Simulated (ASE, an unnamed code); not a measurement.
# Random fcc alloy of Ir and Pd (108 atoms) in motion, part 2 of 2

How do the atoms of random fcc alloy of Ir and Pd (108 atoms) move, and what local order do they keep?

unnamed code; Kohn-Sham DFT, PBE, PAW (set soft_2), plane waves.

The cell: 40 Pd and 68 Ir. The host structure and its lattice constant were typed by rule, without a check against the phase diagram. Spin–orbit coupling is left out.

So far. Step 2 (Dynamics started at 300 K): Over the second half of 110 fs the temperature averages 222 K, rising from about 201 to 251 K (means over the first and last quarter of that half). The conserved energy stays within 0.011 meV/atom, peak to peak. From first frame to last Ir has the largest mean square displacement, 0.014 Å² at the end; the farthest move is 0.23 Å. The mean temperature of 222 K lies well off the 300 K of the input, so the thermostat hasn't yet brought the run to equilibrium.

### Step 4. Single point at the last frame

The last frame is solved once more, with the analyses that the dynamics left out.

Input file input.yaml:

```yaml
crystal:
  lattice:
    - [11.5737, 0.0, 0.0]
    - [0.0, 11.5737, 0.0]
    - [0.0, 0.0, 11.5737]
  atoms:
    - { symbol: Pd, position: [0.00173, 0.0063, 0.00911] }
    - { symbol: Pd, position: [0.99799, 0.17401, 0.173] }
    - { symbol: Ir, position: [0.17539, 0.99638, 0.17836] }
    - { symbol: Pd, position: [0.17252, 0.16542, 0.99829] }
    - { symbol: Pd, position: [0.9977, 0.99519, 0.3362] }
    - { symbol: Pd, position: [0.00113, 0.17003, 0.50272] }
    - { symbol: Ir, position: [0.1634, 0.9994, 0.49963] }
    - { symbol: Ir, position: [0.17014, 0.16583, 0.3346] }
    - { symbol: Ir, position: [0.00283, 0.99127, 0.66605] }
    - { symbol: Pd, position: [0.99048, 0.16471, 0.83332] }
    - { symbol: Ir, position: [0.16885, 0.99912, 0.82761] }
    - { symbol: Ir, position: [0.16689, 0.16871, 0.66311] }
    - { symbol: Pd, position: [0.99812, 0.33441, 0.9994] }
    - { symbol: Ir, position: [0.00195, 0.50579, 0.17715] }
    - { symbol: Pd, position: [0.16543, 0.32808, 0.16598] }
    - { symbol: Pd, position: [0.15713, 0.49772, 0.99769] }
    - { symbol: Ir, position: [0.00144, 0.33802, 0.33488] }
    - { symbol: Pd, position: [0.99819, 0.50328, 0.49674] }
    - { symbol: Ir, position: [0.1819, 0.32461, 0.49285] }
    - { symbol: Ir, position: [0.1652, 0.50068, 0.32892] }
    - { symbol: Pd, position: [0.99744, 0.33457, 0.66799] }
    - { symbol: Ir, position: [0.99543, 0.49244, 0.83011] }
    - { symbol: Ir, position: [0.16973, 0.33668, 0.82379] }
    - { symbol: Pd, position: [0.16705, 0.49783, 0.65869] }
    - { symbol: Ir, position: [0.00172, 0.66852, 0.9977] }
    - { symbol: Ir, position: [5.0e-05, 0.83567, 0.16904] }
    - { symbol: Ir, position: [0.16466, 0.66506, 0.17313] }
    - { symbol: Pd, position: [0.16403, 0.8301, 0.00185] }
    - { symbol: Pd, position: [0.99231, 0.67364, 0.33614] }
    - { symbol: Ir, position: [0.99611, 0.83598, 0.50104] }
    - { symbol: Ir, position: [0.17576, 0.66565, 0.50047] }
    - { symbol: Ir, position: [0.17335, 0.8274, 0.3314] }
    - { symbol: Pd, position: [0.00028, 0.66551, 0.66203] }
    - { symbol: Ir, position: [0.99708, 0.84061, 0.83493] }
    - { symbol: Pd, position: [0.15932, 0.65918, 0.82481] }
    - { symbol: Ir, position: [0.16331, 0.82918, 0.65914] }
    - { symbol: Ir, position: [0.33091, 0.98753, 0.00306] }
    - { symbol: Ir, position: [0.33159, 0.16, 0.16657] }
    - { symbol: Pd, position: [0.49896, 0.99433, 0.16699] }
    - { symbol: Pd, position: [0.49018, 0.16908, 0.99766] }
    - { symbol: Ir, position: [0.33282, 0.00163, 0.33943] }
    - { symbol: Ir, position: [0.33787, 0.15802, 0.50064] }
    - { symbol: Ir, position: [0.50029, 0.99951, 0.50223] }
    - { symbol: Ir, position: [0.50188, 0.161, 0.34562] }
    - { symbol: Pd, position: [0.33445, 0.99811, 0.66066] }
    - { symbol: Ir, position: [0.32492, 0.16247, 0.82847] }
    - { symbol: Ir, position: [0.49516, 0.01038, 0.83756] }
    - { symbol: Ir, position: [0.49879, 0.16346, 0.67459] }
    - { symbol: Ir, position: [0.32144, 0.32438, 0.99012] }
    - { symbol: Pd, position: [0.33091, 0.49539, 0.16724] }
    - { symbol: Pd, position: [0.49489, 0.33052, 0.16703] }
    - { symbol: Pd, position: [0.49925, 0.49552, 0.00526] }
    - { symbol: Pd, position: [0.34127, 0.32998, 0.33195] }
    - { symbol: Ir, position: [0.33224, 0.49903, 0.49102] }
    - { symbol: Pd, position: [0.50425, 0.32579, 0.49508] }
    - { symbol: Ir, position: [0.50456, 0.50371, 0.33604] }
    - { symbol: Ir, position: [0.33013, 0.33517, 0.65956] }
    - { symbol: Ir, position: [0.33543, 0.49858, 0.82261] }
    - { symbol: Pd, position: [0.49883, 0.33422, 0.83257] }
    - { symbol: Ir, position: [0.50363, 0.50563, 0.66994] }
    - { symbol: Pd, position: [0.33003, 0.66292, 0.00313] }
    - { symbol: Ir, position: [0.33028, 0.83476, 0.16598] }
    - { symbol: Ir, position: [0.50395, 0.67188, 0.16998] }
    - { symbol: Ir, position: [0.4947, 0.8269, 0.00146] }
    - { symbol: Ir, position: [0.33281, 0.67242, 0.33464] }
    - { symbol: Ir, position: [0.32321, 0.83483, 0.50024] }
    - { symbol: Ir, position: [0.49908, 0.66116, 0.49942] }
    - { symbol: Pd, position: [0.49859, 0.83424, 0.33948] }
    - { symbol: Ir, position: [0.33884, 0.65745, 0.6564] }
    - { symbol: Pd, position: [0.33023, 0.82624, 0.83002] }
    - { symbol: Ir, position: [0.494, 0.65672, 0.84101] }
    - { symbol: Pd, position: [0.50316, 0.82923, 0.66621] }
    - { symbol: Pd, position: [0.66049, 0.99771, 0.00077] }
    - { symbol: Pd, position: [0.67125, 0.16731, 0.17043] }
    - { symbol: Pd, position: [0.82929, 0.00067, 0.16848] }
    - { symbol: Ir, position: [0.82779, 0.16935, 0.98926] }
    - { symbol: Pd, position: [0.66864, 0.99714, 0.3376] }
    - { symbol: Ir, position: [0.66791, 0.1672, 0.50487] }
    [... 24 atom lines left out ...]
    - { symbol: Ir, position: [0.82871, 0.66651, 0.49677] }
    - { symbol: Ir, position: [0.83139, 0.83446, 0.33289] }
    - { symbol: Pd, position: [0.66173, 0.66647, 0.66395] }
    - { symbol: Pd, position: [0.66599, 0.83383, 0.83388] }
    - { symbol: Pd, position: [0.83916, 0.67039, 0.835] }
    - { symbol: Ir, position: [0.83603, 0.84539, 0.66132] }
kpoints:
  mp_grid: { grid: [2, 2, 2] }
hamiltonian:
  xc: pbe
scf:
  occupations: { method: fermi_dirac, width: 0.1 }
output:
  forces: true
  stress: true
  populations: true
  dos:
    method: { smearing: { sigma: 0.08 } }
    de: 0.1
    projected: { site_lists: { Ir: [Ir], Pd: [Pd] } }
  eigenvalues: true
  write_density: true
  write_potential: true
  volumetric_format: npy
  elf: true
```

The run is started by

```console
$ dft run input.yaml --threads 32 --pin off --max-ram 143360MiB --backend cuda --events-out ev --progress --plain --runs-dir out
```

It took 5.9 s on 1 × NVIDIA GB200 with 32 threads of Arm Neoverse V2, shared host; peak memory 5.8 GiB; 39 s of CPU time.

That memory is the host's; the program planned up to 60.3 GiB on the GPU.

The run gave:

```
free energy                             : -1090502.8026 eV
free energy per atom                    : -10097.2482 eV/atom
SCF cycles                              : 9
pressure                                : 10.22 GPa
r.m.s. force component                  : 0.601 eV/Å
longest force                           : 2.262 eV/Å
Fermi energy                            : 23.65 eV
levels partly filled by over 2 per cent : 393
spilling of the projection              : 0.01571
```

Length of the force by element:

| element | coordination | atoms | mean length of the force (eV/Å) | spread | least | most |
| --- | --- | --- | --- | --- | --- | --- |
| Ir | all | 68 | 0.996 | 0.467 | 0.142 | 2.26 |
| Pd | all | 40 | 0.827 | 0.428 | 0.132 | 1.78 |

States in the cell by windows of 1 eV, zero at the Fermi level; some projections on atomic orbitals stand beside the total:

| from (eV) | to (eV) | total | Ir d | Pd d | Ir s |
| --- | --- | --- | --- | --- | --- |
| -10 | -9 | 5.3 | 0.1 | 0.0 | 5.0 |
| -9 | -8 | 11.8 | 0.9 | 0.3 | 10.1 |
| -8 | -7 | 36.7 | 15.5 | 4.2 | 16.1 |
| -7 | -6 | 109.1 | 68.2 | 21.8 | 16.4 |
| -6 | -5 | 128.5 | 74.4 | 45.1 | 5.0 |
| -5 | -4 | 138.9 | 70.3 | 60.9 | 4.0 |
| -4 | -3 | 192.8 | 96.2 | 84.1 | 6.1 |
| -3 | -2 | 135.4 | 64.9 | 60.3 | 4.5 |
| -2 | -1 | 134.6 | 71.6 | 53.5 | 3.9 |
| -1 | 0 | 119.8 | 74.2 | 37.7 | 3.5 |
| 0 | 1 | 118.1 | 87.3 | 22.3 | 4.0 |
| 1 | 2 | 39.4 | 25.0 | 3.2 | 5.2 |
| 2 | 3 | 32.3 | 9.6 | 2.1 | 8.5 |
| 3 | 4 | 23.8 | 4.8 | 0.8 | 3.8 |
| 4 | 5 | 22.5 | 3.3 | 0.6 | 4.8 |

The curve was stored every 0.100 eV, coarse against its broadening of 0.08 eV, so these counts are rough.

The stored curve holds about 1013 of the 1876 electrons; the rest, give or take the few that broadening carries across the Fermi level, lie in deeper levels below its range.

Not all projections were asked for or kept, so they needn't add up to the total.

The levels nearest the highest filled one (over half full), pooled over k-points and spins:

| level less the highest filled one (eV) | occupation |
| --- | --- |
| -0.0046 | 1.02 |
| -0.0041 | 1.02 |
| -0.0038 | 1.02 |
| -0.001 | 1.01 |
| -7.0e-4 | 1.01 |
| 0 | 1.00 |
| 0.0023 | 0.991 |
| 0.0025 | 0.989 |
| 0.0035 | 0.985 |
| 0.0069 | 0.968 |
| 0.0096 | 0.954 |
| 0.0115 | 0.944 |

Within 0.4 eV of the Fermi level the largest share is Ir d (69 % of the projected weight).

Local excerpt of 13 atoms (numbers count through the whole input) about Ir91, which bears the longest force; x, y, z are measured from there.

| atom | x | y | z | distance (Å) | bonds | Fx | Fy | Fz (eV/Å) |
| --- | --- | --- | --- | --- | --- | --- | --- | --- |
| Ir91 | 0.00 | 0.00 | 0.00 | 0.00 | 12 | 1.99 | -0.75 | 0.78 |
| Ir90 | -1.79 | 1.79 | 0.03 | 2.53 | 12 | -0.48 | 1.47 | -0.37 |
| Ir89 | -1.73 | -0.06 | -1.88 | 2.56 | 12 | -0.92 | 0.28 | -0.85 |
| Ir80 | 0.13 | -1.88 | -1.79 | 2.60 | 12 | 0.34 | -0.98 | -0.60 |
| Ir93 | -1.77 | -0.02 | 1.94 | 2.63 | 12 | -0.66 | -0.91 | 0.45 |
| Ir92 | 0.22 | 1.82 | -1.93 | 2.66 | 12 | -1.42 | 1.15 | 0.65 |
| Ir96 | 0.12 | 1.80 | 1.96 | 2.66 | 12 | 0.16 | 0.75 | -0.33 |
| Ir78 | -1.77 | -2.00 | 0.08 | 2.67 | 12 | 0.12 | -0.17 | -0.13 |
| Pd18 | 2.05 | 1.89 | -0.02 | 2.79 | 12 | 0.41 | -0.54 | 0.28 |
| Ir17 | 2.09 | -0.02 | -1.89 | 2.82 | 12 | 0.51 | -0.40 | 0.35 |
| Pd21 | 2.04 | -0.06 | 1.97 | 2.84 | 12 | 0.04 | -0.16 | -0.57 |
| Pd6 | 2.08 | -1.96 | 0.05 | 2.86 | 12 | -0.26 | -0.04 | -0.41 |
| Pd84 | 0.18 | -2.06 | 2.02 | 2.89 | 12 | -0.72 | 0.54 | -0.99 |

The column of bonds counts only the pairs Ir-Ir within 3.23 Å, Ir-Pd within 3.27 Å, Pd-Pd within 3.27 Å; other neighbours, such as metal atoms beside each other in a compound, aren't counted, and periodic images can show an atom twice.

### Step 5. A changed input

A doubtful change is made on purpose, to see how the program answers.

This step: Kohn-Sham DFT, PBE, PAW (set soft_2), localised support functions (low), truncated density matrix (unnamed code).

input.yaml, the sections that differ from step 4:

```yaml
scf:
  occupations: { method: fermi_dirac, width: 0.1 }
  eigensolver:
    kind:
      support_functions: { accuracy: low, density_matrix: { truncated: {} } }
  max_iter: 75
output:
  forces: true
# crystal, kpoints, hamiltonian: as in step 4
```

The job ended after 0.02 s (32 threads; peak memory 0.11 GiB).

The program refused the input before any cycle.

The program's message: “Error: scf.eigensolver.kind.support_functions.density_matrix.truncated without kpoints.mp_grid.grid: [1, 1, 1] (or any other sampling of one point, a kspacing among them) — a truncated density matrix …”

The change made on purpose: support_functions.density_matrix.truncated = {}. The program stopped for the reason that it gives.

### Step 6. Summary of results

- mean temperature, second half: 221.5 K
- temperature swing, second half: 19.88 K
- slope of the conserved energy against time, by least squares: 0.0525 meV/atom/ps
- free energy per atom: -10097.2482 eV/atom
- density: 18.56 g/cm³
- pressure: 10.22 GPa
- r.m.s. force component: 0.601 eV/Å
- wall time of the 2 DFT runs: 30 s

Over the second half of 110 fs the temperature averages 222 K, rising from about 201 to 251 K (means over the first and last quarter of that half). The conserved energy stays within 0.011 meV/atom, peak to peak. The mean temperature of 222 K lies well off the 300 K of the input, so the thermostat hasn't yet brought the run to equilibrium. The run spans 0.11 ps, too short for its means to be equilibrium values. With the cutoffs above, all Ir atoms have 12 and all Pd atoms have 12 bonded neighbours. 393 levels are partly filled, by over 2 % (on the run's k-points), as in a metal.

What to keep in mind: The dynamics ran on a 1×1×1 mesh and the single point on 2×2×2, so their forces and energies differ by that too. The pressure of 10 GPa is that of one thermal frame at a volume set beforehand, without the kinetic term.

[Logs are printed without paths, hosts, clocks, repeated set-up lines and the standing remarks that a program may print on its own settings, such as how far it seeks lower states.]

[Hosts, paths, dates, database ids (printed as entryN), source tags and the programs' standing remarks are cut or masked in the printed files.]
